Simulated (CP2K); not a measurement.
# NEXAFS of propyne from linear-response TDDFT

Wanted: line positions and strengths at the C K edge of propyne.

Main program and level: CP2K 2026.2; linear-response TDDFT with core-valence separation, all-electron GAPW.

### 1. Set-up

Bond lengths: C1–C2 1.463 Å, C2–C3 1.201 Å, C1–H4 1.094 Å, C1–H5 1.094 Å, C1–H6 1.094 Å, C3–H7 1.066 Å. Angles: C1–C2–C3 180.0°, C2–C1–H4 110.8°, C2–C1–H5 110.8°, C2–C1–H6 110.8°, H4–C1–H5 108.1°, H4–C1–H6 108.1°, H5–C1–H6 108.1°, C2–C3–H7 180.0°.

### 2. Geometry

The start structure is a rough guess, built from the bonding pattern.

The input, run.inp:

```
&GLOBAL
  PROJECT mol
  RUN_TYPE GEO_OPT
  PRINT_LEVEL LOW
  PREFERRED_DIAG_LIBRARY SCALAPACK
&END GLOBAL
&MOTION
  &GEO_OPT
    OPTIMIZER BFGS
    MAX_ITER 60
    MAX_FORCE 6.0E-4
    MAX_DR 6.0E-3
    RMS_DR 3.0E-3
  &END GEO_OPT
&END MOTION
&FORCE_EVAL
  &DFT
    BASIS_SET_FILE_NAME BASIS_MOLOPT_UZH
    POTENTIAL_FILE_NAME POTENTIAL_UZH
    CHARGE 0
    &MGRID
      CUTOFF 320
      REL_CUTOFF 40
    &END MGRID
    &SCF
      EPS_SCF 1.0E-6
      MAX_SCF 60
    &END SCF
    &XC
      &XC_FUNCTIONAL PBE
      &END XC_FUNCTIONAL
    &END XC
  &END DFT
  &SUBSYS
    &CELL
      ABC 12 12 12
      PERIODIC XYZ
    &END CELL
    &TOPOLOGY
      &CENTER_COORDINATES
      &END CENTER_COORDINATES
    &END TOPOLOGY
    &COORD
      C    -0.942900   -0.092400   -0.125400
      C     0.500800    0.049100    0.066600
      C     1.685500    0.165100    0.224200
      H    -1.169500   -0.968200   -0.740900
      H    -1.357300    0.789200   -0.623700
      H    -1.453400   -0.210900    0.835100
      H     2.736900    0.268100    0.364100
    &END COORD
    &KIND C
      BASIS_SET TZV2P-MOLOPT-PBE-GTH-q4
      POTENTIAL GTH-PBE-q4
    &END KIND
    &KIND H
      BASIS_SET TZV2P-MOLOPT-PBE-GTH-q1
      POTENTIAL GTH-PBE-q1
    &END KIND
  &END SUBSYS
&END FORCE_EVAL
```

Started as:

```bash
$ OMP_NUM_THREADS=2 cp2k.psmp -i run.inp -o run.out
```

Numbers of over 12 decimals in the logs are rounded to 6 here.

Output:

```text
 [... set-up and first SCF ...]
    14 DIIS/Diag.  0.43E-06    1.1     0.00000055       -19.3686166203 -2.26E-12
  *** SCF run converged in    14 steps ***
  Electronic density on regular grids:        -16.0000000000       -0.0000000000
  Core density on regular grids:               15.9999999987       -0.0000000013
  Total charge density on r-space grids:       -0.0000000013
  Total charge density g-space grids:          -0.0000000013
  Overlap energy of the core charge distribution:               1.66482e-05
[...]
Total charge density on r-space grids:       -0.0000000013
  Total charge density g-space grids:          -0.0000000013
  Overlap energy of the core charge distribution:               1.34303e-05
  Self energy of the core charge distribution:                -45.620363
  Core Hamiltonian energy:                                     14.353996
  Hartree energy:                                              18.456584
  Exchange-correlation energy:                                 -6.559157
  Total energy:                                               -19.368925
 ENERGY| Total FORCE_EVAL ( QS ) energy [hartree]            -19.368925
```

Run time: 62 s. Hardware: 2 threads of Arm Neoverse V1, shared host; peak memory 0.94 GiB.

The optimisation converged. Bond lengths (Å): C1–C2 1.456, C2–C3 1.212, C–H 1.069 to 1.100.

### 3. C K edge, PBEh(45%), aug-cc-pVTZ

One atom of each bonding pattern is excited: C1 (bonded to C and 3 H), C2 (bonded to 2 C) and C3 (bonded to C and H).

The input, run.inp:

```
&GLOBAL
  PROJECT mol
  RUN_TYPE ENERGY
  PRINT_LEVEL LOW
  PREFERRED_DIAG_LIBRARY SCALAPACK
&END GLOBAL
&FORCE_EVAL
  &DFT
    BASIS_SET_FILE_NAME EMSL_BASIS_SETS
    POTENTIAL_FILE_NAME POTENTIAL
    AUTO_BASIS RI_XAS MEDIUM
    CHARGE 0
    &MGRID
      CUTOFF 300
      REL_CUTOFF 50
      NGRIDS 5
    &END MGRID
    &QS
      METHOD GAPW
    &END QS
    &POISSON
      PERIODIC NONE
      PSOLVER WAVELET
    &END POISSON
    &SCF
      SCF_GUESS ATOMIC
      EPS_SCF 1.0E-07
      MAX_SCF 60
    &END SCF
    &XC
      &XC_FUNCTIONAL
        &HYB_GGA_XC_PBEH
          _BETA 0.45
        &END HYB_GGA_XC_PBEH
      &END XC_FUNCTIONAL
      &HF
        FRACTION 0.45
        &MEMORY
          MAX_MEMORY 3000
        &END MEMORY
      &END HF
    &END XC
    &XAS_TDP
      &DONOR_STATES
        DEFINE_EXCITED BY_INDEX
        ATOM_LIST 1 2 3
        STATE_TYPES 1s 1s 1s
        N_SEARCH 3
        LOCALIZE
      &END DONOR_STATES
      TAMM_DANCOFF T
      N_EXCITED 30
      GRID C 150 200
      &KERNEL
        RI_REGION 3
        &XC_FUNCTIONAL
          &HYB_GGA_XC_PBEH
            _BETA 0.45
          &END HYB_GGA_XC_PBEH
        &END XC_FUNCTIONAL
        &EXACT_EXCHANGE
          FRACTION 0.45
        &END EXACT_EXCHANGE
      &END KERNEL
    &END XAS_TDP
    &LOCALIZE
    &END LOCALIZE
  &END DFT
  &SUBSYS
    &CELL
      ABC 13 13 13
      PERIODIC NONE
    &END CELL
    &TOPOLOGY
      &CENTER_COORDINATES
      &END CENTER_COORDINATES
    &END TOPOLOGY
    &COORD
      C    -0.940727   -0.092194   -0.125131
      C     0.495549    0.048139    0.066676
      C     1.691212    0.165336    0.225264
      H    -1.172957   -0.971212   -0.743584
      H    -1.360954    0.792007   -0.625968
      H    -1.458220   -0.211457    0.837679
      H     2.746097    0.269381    0.365064
    &END COORD
    &KIND C
      BASIS_SET aug-cc-pVTZ
      POTENTIAL ALL
    &END KIND
    &KIND H
      BASIS_SET aug-cc-pVTZ
      POTENTIAL ALL
    &END KIND
  &END SUBSYS
&END FORCE_EVAL
```

Output:

```text
[banner, memory and clock lines left out]
 [... set-up lines ...]
 [... banner ...]
 TOTAL NUMBERS AND MAXIMUM NUMBERS
  Total number of            - Atomic kinds:                                   2
                             - Atoms:                                          7
                             - Shell sets:                                    75
                             - Shells:                                        78
                             - Primitive Cartesian functions:                110
                             - Cartesian basis functions:                    265
                             - Spherical basis functions:                    230
  Maximum angular momentum of the orbital basis functions:                     3
 SCF PARAMETERS         Density guess:                                    ATOMIC
                        max_scf:                                              60
                        max_scf_history:                                       0
                        max_diis:                                              4
                        eps_scf:                                        1.00E-07
                        eps_scf_history:                                0.00E+00
                        eps_diis:                                       1.00E-01
                        eps_eigval:                                     1.00E-05
                        level_shift [a.u.]:                             0.000000
                        Mixing method:                           DIRECT_P_MIXING
                        No outer SCF
 Extrapolation method: initial_guess
 Number of electrons:                                                         22
 Number of occupied orbitals:                                                 11
 Number of molecular orbitals:                                                11
 Number of orbital functions:                                                230
 Number of independent orbital functions:                                    230
 SCF WAVEFUNCTION OPTIMIZATION
  Step     Update method      Time    Convergence         Total energy    Change
     1 P_Mix/Diag. 0.40E+00   18.8     0.67285437      -117.0910117672 -1.17E+02
     2 P_Mix/Diag. 0.40E+00    3.9     0.51124760      -116.7786699826  3.12E-01
     3 P_Mix/Diag. 0.40E+00    3.9     0.35507691      -116.6513305162  1.27E-01
     4 P_Mix/Diag. 0.40E+00    3.9     0.23556679      -116.5992889132  5.20E-02
     5 P_Mix/Diag. 0.40E+00    3.9     0.15221657      -116.5772405431  2.20E-02
     6 P_Mix/Diag. 0.40E+00    3.9     0.09685035      -116.5674224701  9.82E-03
     7 DIIS/Diag.  0.32E-02    3.9     0.06536815      -116.5627996238  4.62E-03
     8 DIIS/Diag.  0.17E-03    3.9     0.00038675      -116.5577635082  5.04E-03
     9 DIIS/Diag.  0.85E-04    3.8     0.00005679      -116.5577635579 -4.97E-08
    10 DIIS/Diag.  0.13E-03    3.8     0.00003703      -116.5577635556  2.31E-09
    11 DIIS/Diag.  0.77E-05    3.8     0.00000566      -116.5577635628 -7.25E-09
    12 DIIS/Diag.  0.38E-05    3.9     0.00000184      -116.5577635628 -2.66E-11
    13 DIIS/Diag.  0.47E-06    3.8     0.00000016      -116.5577635629 -6.27E-12
    14 DIIS/Diag.  0.22E-06    3.8     0.00000004      -116.5577635629  2.84E-14
  *** SCF run converged in    14 steps ***
  Electronic density on regular grids:        -16.7859238913        5.2140761087
  Core density on regular grids:               22.0000000000       -0.0000000000
  Hard and soft densities (Lebedev):         -131.8634674567     -126.6493914070
  Total Rho_soft + Rho1_hard - Rho1_soft      -21.9999999410
  Total charge density (r-space):               0.0000000590
  Total Rho_soft + Rho0_soft (g-space):         0.0000000275
  Overlap energy of the core charge distribution:               5.81122e-05
  Self energy of the core charge distribution:                -92.980136
  Core Hamiltonian energy:                                    -20.172473
  Hartree energy:                                              38.232850
  Exchange-correlation energy:                                 -4.197209
  Hartree-Fock Exchange energy:                                -7.597459
  GAPW| Exc from hard and soft atomic rho1:                    -5.745918
  GAPW| local Eh = 1 center integrals:                        -24.097478
  Total energy:                                              -116.557764
  !===========================================================================!
  !                              XAS TDP                                      !
  !    Starting TDDFPT driven X-rays absorption spectroscopy calculations     !
  !===========================================================================!
  # Create and initialize the XAS_TDP environment
 LOCALIZE| The spread relative to a set of orbitals is computed
 LOCALIZE| Orbitals to be localized: Those with index between          1 and        3
 LOCALIZE| Spread defined by the Berry phase operator
 LOCALIZE| Optimal unitary transformation generated by Jacobi algorithm
  XAS_TDP| Reference calculation: Restricted Closed-Shell Kohn-Sham
  XAS_TDP| Tamm-Dancoff Approximation (TDA): On
  XAS_TDP| Transition Dipole Representation: VELOCITY
  XAS_TDP| EPS_PGF_XAS: 1.0E-05 (= EPS_PGF_ORB)
  XAS_TDP| EPS_FILTER: 1.0E-10
  XAS_TDP| Radial Grid(s) Info: Kind,  na,  nr
                                   C, 150, 200
  XAS_TDP| RI Region's Radius:  3.00 Ang
  XAS_TDP| XC Kernel Functional(s) used for the kernel:
 [... set-up lines ...]
  XAS_TDP| Exact Exchange Kernel: Yes
  EXACT_EXCHANGE| Scale: 0.450
  EXACT_EXCHANGE| Potential : Coulomb
  EXACT_EXCHANGE| EPS_SCREENING: 1.0E-08
  XAS_TDP| Overlap matrix occupation:  1.00
  # Localizing core orbitals for better identification
    Spread Functional     sum_in -w_i ln(|z_in|^2)    sum_in w_i(1-|z_in|^2)
                          sum_in w_i(1-|z_in|^2)/n
    Initial Spread (Berry) :                 0.3701575645        0.3695997408
                                             0.1231999136
    Localization by iterative Jacobi rotation
    Localization  for spin   1 converged in      2 iterations
    Spread Functional     sum_in -w_i ln(|z_in|^2)    sum_in w_i(1-|z_in|^2)
                          sum_in w_i(1-|z_in|^2)/n
    Total Spread (Berry) :                   0.2959507231        0.2956326469
                                             0.0985442156
  # Diagonalize localized MOs wrt the KS matrix in the subspace of each excited
    atom for better donor state identification.
  # Assign the relevant subset of the    3  lowest energy MOs to excited atoms
                    Associated    Associated        Distance to   MO spread (Ang^2)
  Spin  MO index    atom index     atom kind    MO center (Ang)   -w_i ln(|z_ij|^2)
     1         1             1             C          5.630E-05           2.762E-02
     1         2             2             C          3.637E-05           2.763E-02
     1         3             3             C          1.434E-05           2.763E-02
  # Integrating the xc kernel on the atomic grids ...
      Excited atom, natoms in RI_REGION:
                 1                    6
                 2                    7
                 3                    4
  # Computing the RI 3-center Coulomb integrals ...
  # Computing the RI 3-center Exchange integrals for batch    1(/   2) of 2 atoms of kind: C
  # Start of calculations for donor state of type 1s for atom   2 of kind C
    The following localized MO(s) have been associated with the donor state(s)
    based on the overlap with the components of a minimal STO basis:
                                             Spin   MO index     overlap(sum)
                                                1          2          1.01034
    The next best overlap for spin 1 is 0.00000 for MO with index    1
    Mulliken population analysis retricted to the associated MO(s) yields:
                                                  Spin  MO index     charge
                                                     1         2      1.012
    Calculations done:
    First singlet XAS excitation energy (eV):                281.912662
  # Start of calculations for donor state of type 1s for atom   3 of kind C
    The following localized MO(s) have been associated with the donor state(s)
    based on the overlap with the components of a minimal STO basis:
                                             Spin   MO index     overlap(sum)
                                                1          3          1.00737
    The next best overlap for spin 1 is 0.00000 for MO with index    1
    Mulliken population analysis retricted to the associated MO(s) yields:
                                                  Spin  MO index     charge
                                                     1         3      1.009
    Calculations done:
    First singlet XAS excitation energy (eV):                281.719181
  # Computing the RI 3-center Exchange integrals for batch    2(/   2) of 1 atoms of kind: C
  # Start of calculations for donor state of type 1s for atom   1 of kind C
    The following localized MO(s) have been associated with the donor state(s)
    based on the overlap with the components of a minimal STO basis:
                                             Spin   MO index     overlap(sum)
                                                1          1          1.00358
    The next best overlap for spin 1 is 0.00000 for MO with index    1
    Mulliken population analysis retricted to the associated MO(s) yields:
                                                  Spin  MO index     charge
                                                     1         1      1.005
    Calculations done:
    First singlet XAS excitation energy (eV):                284.028246
  !===========================================================================!
  !     End of TDDFPT driven X-rays absorption spectroscopy calculations      !
  !===========================================================================!
 ENERGY| Total FORCE_EVAL ( QS ) energy [hartree]           -116.557764
```

Elapsed: 88 s, on 2 threads; peak memory 2.9 GiB; 2.6 min of CPU time.

230 basis functions. The leading line of an atom is its first one with 35 % of the strongest within 2.5 eV of its lowest line over the strength cut. The first lines with a strength over 0.0015, states within 0.01 eV together:

```csv
atom,energy (eV),states,"strength, one atom"
C1 (bonded to C and 3 H),284.03,1,0.0025
,284.40,2,0.0272
,285.50,2,0.0142
,285.97,1,0.0029
,286.63,2,0.0181
,286.68,1,0.0022
,286.97,2,0.0048
C2 (bonded to 2 C),281.91,2,0.1086
,286.23,2,0.0016
,286.80,2,0.0018
,286.84,1,0.0069
,286.94,1,0.0023
,287.46,2,0.0025
,287.87,2,0.0085
C3 (bonded to C and H),281.72,2,0.0952
,283.67,1,0.0033
,284.12,1,0.0070
,284.85,2,0.0097
,285.61,2,0.0065
,285.99,1,0.0028
,288.75,1,0.0019
```

On this uncorrected scale the thresholds (GW2X ionisation energy less its shift, from the run below) lie at C1 286.3, C2 285.9 and C3 285.5 eV; lines above them are discretised continuum.

Broadened with Gaussians of full width 0.5 eV, alike atoms added (oscillator strength per eV; rows of zeros left out):

```csv
E (eV),sum,C1,C2,C3
281.00,0.001,0.000,0.000,0.001
281.25,0.018,0.000,0.002,0.016
281.50,0.137,0.000,0.031,0.105
281.75,0.328,0.000,0.152,0.176
282.00,0.262,0.000,0.187,0.075
282.25,0.067,0.000,0.059,0.008
282.50,0.005,0.000,0.005,0.000
283.25,0.001,0.000,0.000,0.001
283.50,0.005,0.000,0.000,0.005
283.75,0.012,0.002,0.000,0.009
284.00,0.027,0.013,0.001,0.013
284.25,0.054,0.042,0.001,0.011
284.50,0.054,0.046,0.000,0.008
284.75,0.032,0.014,0.001,0.018
285.00,0.021,0.003,0.001,0.017
285.25,0.022,0.014,0.001,0.007
285.50,0.040,0.028,0.000,0.011
285.75,0.030,0.018,0.000,0.013
286.00,0.017,0.008,0.002,0.008
286.25,0.018,0.010,0.004,0.004
286.50,0.044,0.032,0.008,0.003
286.75,0.069,0.048,0.019,0.002
287.00,0.083,0.066,0.016,0.000
287.25,0.083,0.076,0.007,0.000
287.50,0.045,0.035,0.009,0.001
287.75,0.038,0.017,0.019,0.002
288.00,0.049,0.028,0.018,0.003
288.25,0.030,0.024,0.006,0.001
288.50,0.020,0.014,0.004,0.002
288.75,0.027,0.018,0.006,0.004
289.00,0.020,0.014,0.004,0.002
289.25,0.021,0.003,0.010,0.008
289.50,0.051,0.000,0.014,0.036
289.75,0.079,0.002,0.011,0.066
290.00,0.065,0.004,0.014,0.047
290.25,0.024,0.005,0.009,0.011
290.50,0.018,0.014,0.004,0.001
290.75,0.032,0.023,0.008,0.000
291.00,0.024,0.016,0.008,0.000
291.25,0.024,0.018,0.002,0.004
291.50,0.031,0.012,0.002,0.017
```

[end of part 1 of 3]

[Banner, clock and machine lines of the logs are left out without a mark of their own.]

[Logs are printed without paths, hosts, clocks, repeated set-up lines and the standing remarks that a program may print on its own settings, such as how far it seeks lower states.]

[Hosts, paths, dates, database ids (printed as entryN), source tags and the programs' standing remarks are cut or masked in the printed files.]
